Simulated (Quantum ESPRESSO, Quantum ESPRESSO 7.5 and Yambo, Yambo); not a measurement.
**BiTeBr (1T monolayer (Janus)): G0W0 with Yambo, start to end**

Aim: the G0W0 gap of BiTeBr (1T monolayer (Janus)) on PBE with spin-orbit coupling, step by step.

Method: PBE and many-body steps on it, plane waves, in Quantum ESPRESSO 7.5 and Yambo 5.3.0.

Report form: the programs' logs are mostly left out.

## Step 1: The structure

The cell holds 3 atoms: 1 Bi, 1 Te and 1 Br. Its edges and angles: a = 4.349 Å, b = 4.349 Å, c = 16.000 Å, α = 90.0°, β = 90.0°, γ = 120.0°. Vacuum lies along c.

The structure was relaxed with PBE. The runs that relaxed it are not among those shown.

## Step 2: Ground state

This step: Quantum ESPRESSO 7.5; DFT, PBE with spin-orbit coupling, plane waves, norm-conserving pseudopotentials.

The ground-state density comes first.

Contents of pw.in:

```
&control
  calculation = 'scf'
  prefix = 'x'
  outdir = 'o'
  pseudo_dir = 'pseudo'
/
&system
  ibrav = 0
  nat = 3
  ntyp = 3
  ecutwfc = 88.0
  nbnd = 74
  force_symmorphic = .true.
  noncolin = .true.
  lspinorb = .true.
/
&electrons
  conv_thr = 1e-10
  electron_maxstep = 80
  mixing_beta = 0.5
/
ATOMIC_SPECIES
  Bi 208.98 Bi.upf
  Te 127.6 Te.upf
  Br 79.904 Br.upf
CELL_PARAMETERS angstrom
  4.3492585211 0.0000000002 0.0000000000
  -2.1746292607 3.7665683668 0.0000000000
  0.0000000000 0.0000000000 16.0000000000
ATOMIC_POSITIONS crystal
  Bi 0.0000000000 0.0000000000 0.5014237294
  Te 0.3333333333 0.6666666667 0.6107572703
  Br 0.6666666667 0.3333333333 0.3878190003
K_POINTS automatic
  9 9 1 0 0 0
```

The run is started by

```console
OMP_NUM_THREADS=1 mpirun -n 16 pw.x -nk 8 -in pw.in > pw.out
```

Elapsed: 1.8 min, on 16 MPI ranks of Arm Neoverse V1, shared host; peak memory 5.6 GiB; 29 min of CPU time.

Numbers from this step:

```yaml
total_energy: -17660.7245 eV
gap: 0.8357 eV
k_of_the_valence_top: 0, 0.1111, 0
k_of_the_conduction_bottom: 0, 0, 0
least_direct_gap: 0.8629 eV
```

The gap is indirect, with the least direct gap 0.03 eV higher.

## Step 3: Bands along the symmetry lines

Levels along a band path, at the cheap level, show where the edges lie and whether the meshes to come will hold them.

Contents of pw.in:

```
&control
  calculation = 'bands'
  prefix = 'x'
  outdir = 'o'
  pseudo_dir = 'pseudo'
/
&system
  ibrav = 0
  nat = 3
  ntyp = 3
  ecutwfc = 88.0
  nbnd = 76
  force_symmorphic = .true.
  noncolin = .true.
  lspinorb = .true.
/
&electrons
  conv_thr = 1e-9
  electron_maxstep = 80
  diago_full_acc = .true.
  diago_thr_init = 5e-6
/
ATOMIC_SPECIES
  Bi 208.98 Bi.upf
  Te 127.6 Te.upf
  Br 79.904 Br.upf
CELL_PARAMETERS angstrom
  4.3492585211 0.0000000002 0.0000000000
  -2.1746292607 3.7665683668 0.0000000000
  0.0000000000 0.0000000000 16.0000000000
ATOMIC_POSITIONS crystal
  Bi 0.0000000000 0.0000000000 0.5014237294
  Te 0.3333333333 0.6666666667 0.6107572703
  Br 0.6666666667 0.3333333333 0.3878190003
K_POINTS crystal
  25
  0.00000000 0.00000000 0.00000000 1
  0.06250000 0.00000000 0.00000000 1
  0.12500000 0.00000000 0.00000000 1
  0.18750000 0.00000000 0.00000000 1
  0.25000000 0.00000000 0.00000000 1
  0.31250000 0.00000000 0.00000000 1
  0.37500000 0.00000000 0.00000000 1
  0.43750000 0.00000000 0.00000000 1
  0.50000000 0.00000000 0.00000000 1
  0.47916667 0.04166667 0.00000000 1
  0.45833333 0.08333333 0.00000000 1
  0.43750000 0.12500000 0.00000000 1
  0.41666666 0.16666666 0.00000000 1
  0.39583333 0.20833333 0.00000000 1
  0.37500000 0.25000000 0.00000000 1
  0.35416666 0.29166666 0.00000000 1
  0.33333333 0.33333333 0.00000000 1
  0.29166666 0.29166666 0.00000000 1
  0.25000000 0.25000000 0.00000000 1
  0.20833333 0.20833333 0.00000000 1
  0.16666666 0.16666666 0.00000000 1
  0.12500000 0.12500000 0.00000000 1
  0.08333333 0.08333333 0.00000000 1
  0.04166667 0.04166667 0.00000000 1
  0.00000000 0.00000000 0.00000000 1
```

The run is started by

```console
OMP_NUM_THREADS=1 mpirun -n 16 pw.x -nk 16 -in pw.in > pw.out
```

Run time: 56 s. Hardware: 16 MPI ranks; peak memory 7.6 GiB.

This step gave:

- gap: 0.8109 eV
- k of the valence top: 0.0833, 0.0833, 0
- k of the conduction bottom: 0, 0, 0
- least direct gap: 0.8630 eV

The gap is 0.811 eV, −0.025 eV from the run before at this level.

Electronic bands along the path, in eV, zero at the top of the highest filled band:

```csv
point,band 61,band 62,band 63,band 64,band 65,band 66,band 67,band 68
Γ,-0.24,-0.24,-0.05,-0.05,0.81,0.81,2.37,2.37
halfway,-0.83,-0.71,-0.29,-0.28,1.55,1.86,2.95,3.26
M,-0.98,-0.98,-0.67,-0.67,2.00,2.00,3.38,3.38
halfway,-1.16,-0.98,-0.67,-0.51,2.19,2.50,3.39,3.57
K,-1.10,-1.04,-0.59,-0.51,2.22,2.80,3.22,4.05
halfway,-0.99,-0.93,-0.30,-0.20,1.86,2.09,3.20,3.23
Γ,-0.24,-0.24,-0.05,-0.05,0.81,0.81,2.37,2.37
```

## Step 4: Empty states on the mesh, 6×6×1 mesh, 212 bands

The sums over transitions need many empty states on a uniform mesh; this step solves for them.

Contents of pw.in:

```
&control
  calculation = 'nscf'
  prefix = 'x'
  outdir = 'o'
  pseudo_dir = 'pseudo'
/
&system
  ibrav = 0
  nat = 3
  ntyp = 3
  ecutwfc = 88.0
  nbnd = 212
  force_symmorphic = .true.
  noncolin = .true.
  lspinorb = .true.
/
&electrons
  conv_thr = 1e-9
  electron_maxstep = 80
  diago_full_acc = .true.
  diago_thr_init = 5e-6
/
ATOMIC_SPECIES
  Bi 208.98 Bi.upf
  Te 127.6 Te.upf
  Br 79.904 Br.upf
CELL_PARAMETERS angstrom
  4.3492585211 0.0000000002 0.0000000000
  -2.1746292607 3.7665683668 0.0000000000
  0.0000000000 0.0000000000 16.0000000000
ATOMIC_POSITIONS crystal
  Bi 0.0000000000 0.0000000000 0.5014237294
  Te 0.3333333333 0.6666666667 0.6107572703
  Br 0.6666666667 0.3333333333 0.3878190003
K_POINTS automatic
  6 6 1 0 0 0
```

The run is started by

```console
OMP_NUM_THREADS=1 mpirun -n 16 pw.x -nk 4 -in pw.in > pw.out
```

Wall time 1.8 min (16 MPI ranks); peak memory 4.8 GiB; 29 min of CPU time.

Numbers from this step:

```yaml
gap: 0.8630 eV
k_of_the_valence_top: 0, 0, 0
k_of_the_conduction_bottom: 0, 0, 0
least_direct_gap: 0.8630 eV
k_points_computed: 7
lowest_point_of_the_top_converged_band_above_the_valence_top: 25.82 eV
```

On this mesh the gap is 0.863 eV.

## Step 5: Conversion and set-up

This step: Yambo 5.3.0; conversion and set-up on PBE with spin-orbit coupling, plane waves, norm-conserving pseudopotentials.

The states are converted to the many-body program's format and the q mesh is built.

The run is started by

```console
(cd o/x.save; p2y > p2y.log; mv SAVE ../..); yambo > setup.log
```

## Step 6: Screening and self-energy, 6×6×1 mesh, 212 bands, screening to 74.8 eV

Now the one-shot GW correction: screening in the RPA, then the self-energy of the levels asked for.

This step: G0W0 on PBE with spin-orbit coupling, plane waves, norm-conserving pseudopotentials.

Contents of gw1.in:

```
HF_and_locXC
gw0
dyson
ppa
em1d
rim_cut
rim_w
RandQpts= 3000000
RandGvec= 100 RL
CUTGeo= "slab z"
RandGvecW= 9 RL
EXXRLvcs= 88 Ry
VXCRLvcs= 352 Ry
Chimod= "HARTREE"
% BndsRnXp
 1 | 212 |
%
NGsBlkXp= 5.5 Ry
% LongDrXp
 1 | 1 | 0 |
%
% GbndRnge
 1 | 212 |
%
DysSolver= "n"
ExtendOut
PPAPntXp= 27.21138 eV
% QPkrange
 1 | 1 | 61 | 68 |
%
```

The run is started by

```console
OMP_NUM_THREADS=4 mpirun -n 4 yambo -F gw1.in -J gw1 -C gw1 > gw1.log
```

This step gave:

| Property | Result |
| --- | --- |
| G0W0 gap on the points computed | 1.665 eV |
| starting gap on the mesh | 0.8630 eV |
| k of the valence top | 0, 0, 0 |
| k of the conduction bottom | 0, 0, 0 |
| least direct G0W0 gap on the computed points | 1.665 eV |
| Z at the valence top | 0.7377 |
| Z at the conduction bottom | 0.7444 |

The gap on the mesh goes from 0.86 eV to 1.66 eV, a correction of +0.80 eV. The start differs from the 0.84 eV found before because the two sample other k points.

Limits: finite bands, cutoff and mesh. v1 is the top filled band, c1 the lowest empty one. Levels before and after the correction, in eV, zero at the valence-band top of each column:

```csv
,conduction bottom,valence top
Kohn-Sham,0.86,0.00
G0W0,1.66,0.00
```

```csv
,level,energy (eV)
Kohn-Sham,Γ v4-v3,-0.190
Kohn-Sham,Γ v2-v1,0.000
Kohn-Sham,Γ c1-c2,0.863
Kohn-Sham,Γ c3-c4,2.421
G0W0,Γ v4-v3,-0.268
G0W0,Γ v2-v1,0.000
G0W0,Γ c1-c2,1.665
G0W0,Γ c3-c4,3.252
```

## Step 7: Where the time went

Times are wall times on the hardware named with each run, good to a factor of about two.

```csv
step,time,memory (GiB)
ground state,1.8 min,5.6
bands along the symmetry lines,56 s,7.6
empty states on the mesh,1.8 min,4.8
```

## Step 8: What came out

| Item | Value |
| --- | --- |
| PBE gap | 0.81 eV, indirect |
| G0W0 gap on the mesh | 1.66 eV |
| G0W0 gap over the zone (rigid shift) | 1.61 eV |
| GW settings | 6×6×1 mesh, 212 bands, screening to 74.8 eV, Godby-Needs plasmon pole |
| known limits | not at the basis limit |

In words: G0W0 moves the gap on the mesh from 0.86 eV to 1.66 eV (+0.80 eV), with Z of 0.74 and 0.74 at the edges. The mesh misses the band edges by 0.05 eV in all; a rigid shift gives 1.61 eV for the zone. Only 1 of the mesh's irreducible points was corrected, so a valley elsewhere could overtake. The dearest step here is «screening and self-energy». Bands and cutoff are finite, so the gap is not at the basis limit. The miss can reach some tenths of an eV and take either sign; the mesh is an error of its own. In the G0W0 run levels were corrected at 1 k point alone, so a gap called «on the mesh» is the least over those, and an edge elsewhere would be missed. A denser mesh or path gives a starting gap of 0.81 eV: the GW mesh misses a band edge, so its gaps are not the fundamental one.

[Paths, hosts, dates, memory and timing lines, banners, echoed tables and standing remarks are left out of the program output.]

[Logs are printed without paths, hosts, clocks, repeated set-up lines and the standing remarks that a program may print on its own settings, such as how far it seeks lower states.]

[Runs of the session that timed out or met a known fault of the program may be left out.]

[Hosts, paths, dates, database ids (printed as entryN), source tags and the programs' standing remarks are cut or masked in the printed files.]
